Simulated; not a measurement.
## Simulated STM of Al(211)

Aim: Tersoff-Hamann images and vacuum spectra of Al(211).

Program: an electronic-structure code. Level of theory: plane-wave DFT, PBE, built-in PAW, in the first sound run; inputs show where later runs differ. Results are calculated unless marked as measured.

## 1. Set-up

The cell holds 11 atoms: 11 Al. Cell: a = 2.864 Å, b = 7.015 Å, c = 25.267 Å, α = 90.0°, β = 90.0°, γ = 90.0°. Vacuum lies along c.

As a file:

```cif
data_structure
_symmetry_space_group_name_H-M 'P 1'
_symmetry_Int_Tables_number 1
_cell_length_a 2.8638
_cell_length_b 7.0148
_cell_length_c 25.2670
_cell_angle_alpha 90.000
_cell_angle_beta 90.000
_cell_angle_gamma 90.000
_cell_volume 507.59
loop_
_atom_site_label
_atom_site_type_symbol
_atom_site_fract_x
_atom_site_fract_y
_atom_site_fract_z
_atom_site_occupancy
Al1 Al 0.50000 0.00000 0.33641 1
Al2 Al 0.00000 0.66667 0.36913 1
Al3 Al 0.50000 0.33333 0.40184 1
Al4 Al 0.00000 0.00000 0.43456 1
Al5 Al 0.50000 0.66667 0.46728 1
Al6 Al 0.00000 0.33333 0.50000 1
Al7 Al 0.50000 0.00000 0.53272 1
Al8 Al 0.00000 0.66667 0.56544 1
Al9 Al 0.50000 0.33333 0.59816 1
Al10 Al 0.00000 0.00000 0.63087 1
Al11 Al 0.50000 0.66667 0.66359 1
```

## 2. Relaxing the slab

The structure is relaxed first, because levels and dipoles at a surface follow the positions of the outer atoms.

Input file input.yaml:

```yaml
crystal:
  lattice:
    - [2.86378246, 0.0, 0.0]
    - [0.0, 7.01480577, 0.0]
    - [0.0, 0.0, 25.2670278819]
  atoms:
    - { symbol: Al, position: [0.5, 0.0, 0.3364068002] }
    - { symbol: Al, position: [0.0, 0.66666667, 0.3691254402] }
    - { symbol: Al, position: [0.5, 0.33333333, 0.4018440801] }
    - { symbol: Al, position: [0.0, 0.0, 0.4345627201] }
    - { symbol: Al, position: [0.5, 0.66666667, 0.46728136] }
    - { symbol: Al, position: [0.0, 0.33333333, 0.5] }
    - { symbol: Al, position: [0.5, 0.0, 0.53271864] }
    - { symbol: Al, position: [0.0, 0.66666667, 0.5654372799] }
    - { symbol: Al, position: [0.5, 0.33333333, 0.5981559199] }
    - { symbol: Al, position: [0.0, 0.0, 0.6308745598] }
    - { symbol: Al, position: [0.5, 0.66666667, 0.6635931998] }
kpoints:
  mp_grid: { grid: [10, 4, 1] }
hamiltonian:
  xc: pbe
scf:
  occupations: { method: fermi_dirac, width: 0.1 }
  convergence: { dr2_threshold: 1.0e-08 }
efield:
  axis: 3
  dipole_correction: true
  ramp_position: 0.97
  ramp_width: 0.06
relax:
  f_tol: 0.015
  max_steps: 90
  constraints: [{ sites: [0, 1, 2] }]
output:
  write_potential: true
  write_density: true
  volumetric_format: npy
```

Launch:

```sh
dft run input.yaml --threads 2 --pin off --max-ram 3072MiB --backend cpu --events-out ev --progress --plain --runs-dir out
```

Numbers of over 12 decimals in the logs are rounded to 6 here.

Output:

```text
Engine: dft, x86_64-unknown-linux-gnu
Pseudopotentials: kind: paw
Pseudopotential: Al, paw, valence charge 3, recommended cutoff 420 eV (normal), Al.paw
Functional definition: PBE
  parameter kappa = 0.804
  parameter beta = 0.066725
  exchange = pbe_x(kappa = kappa, mu = beta*pi^2/3)
  correlation = pbe_c(beta = beta)
Crystal: 11 atoms, lattice volume = 507.586 Å³
Basis set: ecut = 420 eV, 9947 PW (Γ), exchange–correlation on 40×96×360 points (8 copies of the dense FFT grid, shifted against one another)
Bands: 28, of which v1, the nominal top of the filled ones, is band 17 counted from 1 (16 counted from 0)
Symmetry: 2 space group operations
k-points: 18 of 40 (time reversal used)
Non-local potential: Al, projectors of the file, l = 0: 2, l = 1: 2, l = 2: 1
PAW form: soft (Blöchl's): semilocal exchange-correlation on the pseudo side does not see the compensation charge
PAW one-centre angular grid: Al, 110 points (default); XC on 64 Gauss nodes
Initial density: superposition of atomic densities (neutral atoms: chi_scale 0, normalization atom), corrected by the library's trained network
Initial wavefunctions: pseudopotential atomic-orbital guess
Functional: x = pbe(κ = 0.804, μ = 0.219515), c = pbe(β = 0.066725)
SCF iter   1: F=—  HF=-5910.195542 eV  |F-HF|=—  |Δ(HF+E_count)|=         —  Δρ=1.08e-3  dr2=1.00e-2  ethr=1.77e-3  p=-0.000 e·Å  D=-5.00e-10 V/Å  ΔV_dip=0.00 eV  dr2_dipole=6.67e-7  V_vac-E_F(+/−)=4.00/4.00 eV  ⟨swp⟩=12.8  Hψ=3697  notcnv=0  defer=4
efield: sawtooth ramp at fractional position 0.9700 (set: `efield.ramp_position`, or a place that a band, a saddle search or an elastic batch's reference lends), width 0.0600; the density the first Hamiltonian is built on has a dipole p = -0.000 e·Å; the dipole correction subtracts the counter field D = -5.00e-10 V/Å, which shifts the + side's vacuum level by +0.00 eV against the − side's; the planar-averaged density in the ramp window peaks in size at 3.8e-6 e/Å³
preconditioner: auto → LDOS  [metal: Δε(μ)=0.014 eV  Ē_g=6.274 eV  σ=0.100 eV  W_gap=0.03  n_scr=34 (ndim 8)  ℏωp=9.5 eV  f_vac=0.517  D(μ)=4.78/eV (n_scr^D=24)  β→1.0]
SCF iter   2: F=—  HF=-5910.197191 eV  |F-HF|=—  |Δ(HF+E_count)|=   1.65e-3  Δρ=3.04e-4  dr2=1.35e-3  ethr=3.03e-5  p=-0.000 e·Å  D=-6.78e-6 V/Å  ΔV_dip=0.00 eV  dr2_dipole=7.34e-7  V_vac-E_F(+/−)=4.11/4.11 eV  ⟨swp⟩=2.7  Hψ=1106  notcnv=0  defer=10
SCF iter   3: F=—  HF=-5910.197253 eV  |F-HF|=—  |Δ(HF+E_count)|=   6.21e-5  Δρ=1.01e-4  dr2=1.47e-4  ethr=4.08e-6  p=-0.000 e·Å  D=-7.02e-7 V/Å  ΔV_dip=0.00 eV  dr2_dipole=4.95e-9  V_vac-E_F(+/−)=4.11/4.11 eV  ⟨swp⟩=2.6  Hψ=832  notcnv=0  defer=10
SCF iter   4: F=—  HF=-5910.197260 eV  |F-HF|=—  |Δ(HF+E_count)|=   7.01e-6  Δρ=2.39e-5  dr2=5.55e-6  ethr=4.44e-7  p=0.000 e·Å  D=2.45e-7 V/Å  ΔV_dip=-0.00 eV  dr2_dipole=6.12e-10  V_vac-E_F(+/−)=4.11/4.11 eV  ⟨swp⟩=2.4  Hψ=818  notcnv=0  defer=10
SCF iter   5: F=—  HF=-5910.197736 eV  |F-HF|=—  |Δ(HF+E_count)|=   4.76e-4  Δρ=6.73e-6  dr2=6.75e-7  ethr=1.68e-8  p=0.000 e·Å  D=2.60e-7 V/Å  ΔV_dip=-0.00 eV  dr2_dipole=7.18e-11  V_vac-E_F(+/−)=4.11/4.11 eV  ⟨swp⟩=2.2  Hψ=872  notcnv=0  defer=11
SCF iter   6: F=—  HF=-5910.197737 eV  |F-HF|=—  |Δ(HF+E_count)|=   5.63e-7  Δρ=1.62e-6  dr2=4.26e-8  ethr=2.05e-9  p=0.000 e·Å  D=7.13e-8 V/Å  ΔV_dip=-0.00 eV  dr2_dipole=3.94e-12  V_vac-E_F(+/−)=4.11/4.11 eV  ⟨swp⟩=2.6  Hψ=867  notcnv=0  defer=11
SCF iter   7: F=-5910.197737 eV  HF=-5910.197737 eV  |F-HF|=8.58e-9  |Δ(HF+E_count)|=   4.16e-8  Δρ=4.41e-7  dr2=2.50e-9  ethr=3.03e-11  p=0.000 e·Å  D=9.80e-9 V/Å  ΔV_dip=-0.00 eV  dr2_dipole=7.23e-13  V_vac-E_F(+/−)=4.11/4.11 eV  ⟨swp⟩=10.0  Hψ=3311  notcnv=0
SCF 1 converged in 7 iterations: F = -5910.197737 eV  dr2 = 2.50e-9
  greatest PAW one-centre occupation: 0.486 electrons in one spin orbital (limit 2), on the Al atom at site 0 (counted from 0), in its partial waves of l = 0
relax step   1: F+E_penalty+E_count = -5910.19773709 eV  Δ(F+E_penalty+E_count) = +0.000e0 eV  max|allowed force component| = 3.207e-1 eV/Å  Δτ_max = 0.0000 Å  (7 SCF iters, accepted)
Initial density: handed on by an earlier stage of this run
Initial wavefunctions: those handed on with the density
iter 1 solved again at ethr=1.30e-4 eV; its pass at ethr=3.10e-3 eV (dr2=4.29e-2 eV) is discarded
SCF iter   1: F=—  HF=-5910.244144 eV  |F-HF|=—  |Δ(HF+E_count)|=         —  Δρ=1.88e-3  dr2=5.51e-2  ethr=1.30e-4  p=0.000 e·Å  D=9.38e-9 V/Å  ΔV_dip=-0.00 eV  dr2_dipole=6.41e-3  V_vac-E_F(+/−)=4.12/4.12 eV  ⟨swp⟩=2.6  Hψ=2509  notcnv=0  defer=14
efield: sawtooth ramp at fractional position 0.9700 (set: `efield.ramp_position`, or a place that a band, a saddle search or an elastic batch's reference lends), width 0.0600; the density the first Hamiltonian is built on has a dipole p = 0.000 e·Å; the dipole correction subtracts the counter field D = 9.38e-9 V/Å, which shifts the + side's vacuum level by -0.00 eV against the − side's; the planar-averaged density in the ramp window peaks in size at 8.5e-8 e/Å³
eigensolver tolerance schedule calibrated: the retry pair's looser diagonalisation under-reported the residual by θ = 0.22 (0.16/decade); ethr = c·dr2/N_el runs at the constant in force after the calibration composes with the one it found (an armed cap, an earlier calibration), c = 3.8e-2
preconditioner: auto → LDOS  [metal: Δε(μ)=0.090 eV  Ē_g=6.296 eV  σ=0.100 eV  W_gap=0.21  n_scr=34 (ndim 8)  ℏωp=9.5 eV  f_vac=0.519  D(μ)=4.46/eV (n_scr^D=24)  β→1.0]
SCF iter   2: F=—  HF=-5910.235985 eV  |F-HF|=—  |Δ(HF+E_count)|=   8.16e-3  Δρ=6.04e-4  dr2=4.54e-3  ethr=6.42e-5  p=-0.000 e·Å  D=-3.55e-5 V/Å  ΔV_dip=0.00 eV  dr2_dipole=4.33e-5  V_vac-E_F(+/−)=4.11/4.11 eV  ⟨swp⟩=2.3  Hψ=791  notcnv=0  defer=14
SCF iter   3: F=—  HF=-5910.235841 eV  |F-HF|=—  |Δ(HF+E_count)|=   1.44e-4  Δρ=1.41e-4  dr2=4.00e-4  ethr=5.29e-6  p=-0.001 e·Å  D=-4.35e-4 V/Å  ΔV_dip=0.01 eV  dr2_dipole=2.22e-6  V_vac-E_F(+/−)=4.12/4.11 eV  ⟨swp⟩=2.1  Hψ=845  notcnv=0  defer=14
SCF iter   4: F=—  HF=-5910.235802 eV  |F-HF|=—  |Δ(HF+E_count)|=   3.96e-5  Δρ=3.38e-5  dr2=1.31e-5  ethr=4.66e-7  p=-0.001 e·Å  D=-3.34e-4 V/Å  ΔV_dip=0.01 eV  dr2_dipole=5.14e-7  V_vac-E_F(+/−)=4.12/4.11 eV  ⟨swp⟩=2.7  Hψ=916  notcnv=0  defer=14
SCF iter   5: F=—  HF=-5910.236093 eV  |F-HF|=—  |Δ(HF+E_count)|=   2.91e-4  Δρ=1.01e-5  dr2=1.48e-6  ethr=1.53e-8  p=-0.001 e·Å  D=-3.18e-4 V/Å  ΔV_dip=0.01 eV  dr2_dipole=8.51e-8  V_vac-E_F(+/−)=4.12/4.11 eV  ⟨swp⟩=2.8  Hψ=992  notcnv=0  defer=14
[...]
preconditioner: auto → LDOS  [metal: Δε(μ)=0.103 eV  Ē_g=6.298 eV  σ=0.100 eV  W_gap=0.24  n_scr=34 (ndim 8)  ℏωp=9.5 eV  f_vac=0.519  D(μ)=4.45/eV (n_scr^D=24)  β→1.0]
SCF iter   2: F=—  HF=-5910.239011 eV  |F-HF|=—  |Δ(HF+E_count)|=   1.50e-3  Δρ=2.11e-4  dr2=1.32e-3  ethr=2.83e-5  p=0.000 e·Å  D=1.51e-6 V/Å  ΔV_dip=-0.00 eV  dr2_dipole=2.68e-4  V_vac-E_F(+/−)=4.11/4.11 eV  ⟨swp⟩=2.6  Hψ=955  notcnv=0  defer=15
SCF iter   3: F=—  HF=-5910.239014 eV  |F-HF|=—  |Δ(HF+E_count)|=   2.78e-6  Δρ=4.76e-5  dr2=3.90e-5  ethr=4.01e-6  p=-0.000 e·Å  D=-4.41e-6 V/Å  ΔV_dip=0.00 eV  dr2_dipole=1.27e-6  V_vac-E_F(+/−)=4.10/4.10 eV  ⟨swp⟩=2.3  Hψ=713  notcnv=0  defer=15
SCF iter   4: F=—  HF=-5910.239320 eV  |F-HF|=—  |Δ(HF+E_count)|=   3.06e-4  Δρ=1.59e-5  dr2=2.91e-6  ethr=1.18e-7  p=-0.000 e·Å  D=-1.26e-6 V/Å  ΔV_dip=0.00 eV  dr2_dipole=1.10e-7  V_vac-E_F(+/−)=4.10/4.10 eV  ⟨swp⟩=2.4  Hψ=872  notcnv=0  defer=15
SCF iter   5: F=—  HF=-5910.239327 eV  |F-HF|=—  |Δ(HF+E_count)|=   7.20e-6  Δρ=4.09e-6  dr2=2.27e-7  ethr=8.83e-9  p=0.000 e·Å  D=1.86e-6 V/Å  ΔV_dip=-0.00 eV  dr2_dipole=2.14e-8  V_vac-E_F(+/−)=4.10/4.10 eV  ⟨swp⟩=2.8  Hψ=925  notcnv=0  defer=15
SCF iter   6: F=—  HF=-5910.239327 eV  |F-HF|=—  |Δ(HF+E_count)|=   2.60e-7  Δρ=9.58e-7  dr2=1.17e-8  ethr=6.88e-10  p=0.000 e·Å  D=9.38e-6 V/Å  ΔV_dip=-0.00 eV  dr2_dipole=6.97e-10  V_vac-E_F(+/−)=4.10/4.10 eV  ⟨swp⟩=2.9  Hψ=835  notcnv=0  defer=15
SCF iter   7: F=-5910.239327 eV  HF=-5910.239327 eV  |F-HF|=2.39e-9  |Δ(HF+E_count)|=   2.16e-8  Δρ=2.38e-7  dr2=8.38e-10  ethr=3.03e-11  p=0.000 e·Å  D=1.09e-5 V/Å  ΔV_dip=-0.00 eV  dr2_dipole=1.04e-10  V_vac-E_F(+/−)=4.10/4.10 eV  ⟨swp⟩=9.2  Hψ=3076  notcnv=0
SCF 3 converged in 7 iterations: F = -5910.239327 eV  dr2 = 8.38e-10
  greatest PAW one-centre occupation: 0.487 electrons in one spin orbital (limit 2), on the Al atom at site 0 (counted from 0), in its partial waves of l = 0
relax step   3: F+E_penalty+E_count = -5910.23932704 eV  Δ(F+E_penalty+E_count) = -3.233e-3 eV  max|allowed force component| = 2.592e-2 eV/Å  Δτ_max = 0.0549 Å  (7 SCF iters, accepted)
SCF iter   1: F=—  HF=-5910.239249 eV  |F-HF|=—  |Δ(HF+E_count)|=         —  Δρ=1.37e-4  dr2=2.60e-4  ethr=5.96e-6  p=0.000 e·Å  D=1.09e-5 V/Å  ΔV_dip=-0.00 eV  dr2_dipole=5.79e-6  V_vac-E_F(+/−)=4.10/4.10 eV  ⟨swp⟩=2.2  Hψ=1305  notcnv=0  defer=15
efield: sawtooth ramp at fractional position 0.9700 (set: `efield.ramp_position`, or a place that a band, a saddle search or an elastic batch's reference lends), width 0.0600; the density the first Hamiltonian is built on has a dipole p = 0.000 e·Å; the dipole correction subtracts the counter field D = 1.09e-5 V/Å, which shifts the + side's vacuum level by -0.00 eV against the − side's; the planar-averaged density in the ramp window peaks in size at 9.1e-8 e/Å³
preconditioner: auto → LDOS  [metal: Δε(μ)=0.102 eV  Ē_g=6.298 eV  σ=0.100 eV  W_gap=0.24  n_scr=34 (ndim 8)  ℏωp=9.5 eV  f_vac=0.519  D(μ)=4.45/eV (n_scr^D=24)  β→1.0]
SCF iter   2: F=—  HF=-5910.239190 eV  |F-HF|=—  |Δ(HF+E_count)|=   5.91e-5  Δρ=4.86e-5  dr2=3.74e-5  ethr=7.87e-7  p=0.000 e·Å  D=2.58e-5 V/Å  ΔV_dip=-0.00 eV  dr2_dipole=2.32e-6  V_vac-E_F(+/−)=4.10/4.10 eV  ⟨swp⟩=2.5  Hψ=917  notcnv=0  defer=15
SCF iter   3: F=—  HF=-5910.239498 eV  |F-HF|=—  |Δ(HF+E_count)|=   3.08e-4  Δρ=9.84e-6  dr2=2.08e-6  ethr=1.13e-7  p=-0.000 e·Å  D=-2.84e-5 V/Å  ΔV_dip=0.00 eV  dr2_dipole=8.97e-8  V_vac-E_F(+/−)=4.10/4.10 eV  ⟨swp⟩=2.7  Hψ=776  notcnv=0  defer=15
SCF iter   4: F=—  HF=-5910.239505 eV  |F-HF|=—  |Δ(HF+E_count)|=   6.86e-6  Δρ=2.06e-6  dr2=4.06e-8  ethr=6.30e-9  p=-0.000 e·Å  D=-3.71e-5 V/Å  ΔV_dip=0.00 eV  dr2_dipole=3.72e-9  V_vac-E_F(+/−)=4.10/4.10 eV  ⟨swp⟩=2.6  Hψ=857  notcnv=0  defer=15
SCF iter   5: F=-5910.239505 eV  HF=-5910.239505 eV  |F-HF|=1.04e-8  |Δ(HF+E_count)|=   6.67e-8  Δρ=5.55e-7  dr2=2.88e-9  ethr=3.03e-11  p=-0.000 e·Å  D=-4.16e-5 V/Å  ΔV_dip=0.00 eV  dr2_dipole=3.67e-10  V_vac-E_F(+/−)=4.10/4.10 eV  ⟨swp⟩=10.1  Hψ=3285  notcnv=0
SCF 4 converged in 5 iterations: F = -5910.239505 eV  dr2 = 2.88e-9
relax step   4: F+E_penalty+E_count = -5910.23950531 eV  Δ(F+E_penalty+E_count) = -1.783e-4 eV  max|allowed force component| = 5.889e-3 eV/Å  Δτ_max = 0.0083 Å  (5 SCF iters, accepted)
NSCF: frozen V_eff on 18 k-points
the band table was solved once a step of the walk had ended and its energy, with any forces and stress, was formed, with the checks that follow a solve (3759 applications of the Hamiltonian). They found nothing against the state; the energy, forces and stress were not computed again (output.eigenvalues in the input reference)
SCF converged after 5 iterations
Free energy (F): -5910.239505 eV
Harris-Foulkes:  -5910.239505 eV  (|F-HF|=1.04e-8)
Internal energy: -5910.090436 eV  (E = F + TS)
E sigma→0 (E₀):  -5910.164970 eV
Entropy (-TS):   -0.149070 eV (-13.552 meV/atom)
Fermi energy:    0.267388 eV
Dipole field:    D = -0.000058 V/Å  (p = -0.000162 e·Å, saw-weighted, corrected)
Work function:   Φ+ = 4.1027 eV   Φ− = 4.1012 eV
Levels:          The Fermi level and band energies are counted from a zero that moves with the ramp; work functions are not
--- Per-component energies (eV) ---
  E_band       = -127.668325
  E_kinetic    = 237.970140
  E_local      = -8223.078804  (includes V_loc(G=0)·N_el)
  E_nonlocal   = 115.401652
  E_hartree    = 4045.408092
  E_xc         = -429.855267
  E_vxc        = -308.764629  (∫ρ·V_xc dr)
  E_paw        = -5140.329082  (= ΣΔE_a)
  E_vpaw       = -40.012779  (= ΣTr[D̂ρ^β])
  E_aug_tail   = -0.000023  (compensation charges beyond the density's cutoff)
  E_efield     = 0.000000  (sawtooth field / dipole correction)
  E_vefield    = -0.000008  (∫n·V_field dr)
  E_ewald      = 3484.392856
  E_smearing   = -0.149070  (= −TS)
  E_closure    = -0.000000  (closes the sum)
  Σ components = -5910.239505   (vs F -5910.239505, Δ=0.00e0)
--- Forces (eV/Å), atoms counted from 1 ---
  atom   1  Al     0.00000000     0.00988748     0.16141302
  atom   2  Al     0.00000000    -0.03557842     0.10683983
  atom   3  Al     0.00000000     0.02890995    -0.26390319
  atom   4  Al     0.00000000     0.00032159     0.00103682
  atom   5  Al     0.00000000    -0.00053164    -0.00117020
  atom   6  Al     0.00000000     0.00100859    -0.00588881
  atom   7  Al     0.00000000    -0.00221997    -0.00316824
  atom   8  Al     0.00000000    -0.00059756     0.00056847
  atom   9  Al     0.00000000    -0.00056857    -0.00082045
  atom  10  Al     0.00000000     0.00199295     0.00318099
  atom  11  Al     0.00000000    -0.00261669     0.00192753
  max |Σ_I F_I| component: 1.58e-5 eV/Å
--- Band table (eV; the first three rows and the last of 18) ---
  k-point 0: bands = [... 13 lower, -1.2414, 0.5459, 0.6291, 1.1065, 1.2415, 1.3001, 2.1958, 2.3309, ... 7 higher]
  k-point 1: bands = [... 13 lower, -1.3332, -0.9442, -0.2486, 0.1534, 0.9618, 1.6322, 1.8952, 2.6521, ... 7 higher]
  k-point 2: bands = [... 13 lower, -1.7677, -1.2347, -0.5726, -0.0319, 0.3620, 1.2049, 2.2631, 2.4884, ... 7 higher]
  k-point 17: bands = [... 13 lower, -0.8467, -0.1322, 0.1419, 0.3454, 0.3959, 0.7770, 0.8416, 1.3934, ... 7 higher]
--- Relaxed structure (4 steps of the walk, 4 accepted, 0 SCFs on fresh bases) ---
  F+E_penalty+E_count = -5910.23950531 eV   max|allowed force component| = 5.889e-3 eV/Å
  atoms:
    - { symbol: Al, position: [0.5, 0.0, 0.3364068002] }
    - { symbol: Al, position: [0.0, 0.666667, 0.3691254402] }
    - { symbol: Al, position: [0.5, 0.333333, 0.4018440801] }
    - { symbol: Al, position: [0.0, -0.00429956, 0.434012] }
    - { symbol: Al, position: [0.5, 0.659222, 0.467191] }
    - { symbol: Al, position: [0.0, 0.322193, 0.501669] }
    - { symbol: Al, position: [0.5, -0.012027, 0.531483] }
    - { symbol: Al, position: [0.0, 0.649166, 0.564136] }
    - { symbol: Al, position: [0.5, 0.312563, 0.603755] }
    - { symbol: Al, position: [0.0, -0.021506, 0.628214] }
    - { symbol: Al, position: [0.5, 0.651216, 0.660337] }
```

Wall time 15 s (2 threads of AMD EPYC 9R45, shared host); peak memory 0.73 GiB.

Step by step:

```csv
step,energy less that of the first step (eV),largest force component (eV/Å)
1,0.0000,0.3207
2,-0.0384,0.0636
3,-0.0416,0.0259
4,-0.0418,0.0059
```

Forces are held to the 2 operations that the run works with; a distortion that breaks them can't arise in this run.

The atoms that moved most (Å):

```csv
atom,dx,dy,dz,length
Al9,0.000,-0.146,0.141,0.203
Al10,0.000,-0.151,-0.067,0.165
Al11,0.000,-0.108,-0.082,0.136
Al8,0.000,-0.123,-0.033,0.127
Al7,0.000,-0.084,-0.031,0.090
Al6,0.000,-0.078,0.042,0.089
Al5,0.000,-0.052,-0.002,0.052
Al4,0.000,-0.030,-0.014,0.033
```

Numbers from this step:

```yaml
energy_at_zero_smearing: -5910.1650 eV
work_function_upper_face: 4.103 eV
dipole_along_the_normal: -1.62e-4 e·Å
```

The relaxation took 4 steps and lowered the energy by 0.042 eV; the largest force on the free atoms ends at 0.0059 eV/Å.

The work function of the upper face is 4.10 eV.

(Part 1 of 3 ends here.)

[Logs are printed without paths, hosts, clocks, repeated set-up lines and the standing remarks that a program may print on its own settings, such as how far it seeks lower states.]

[Hosts, paths, dates, database ids (printed as entryN), source tags and the programs' standing remarks are cut or masked in the printed files.]
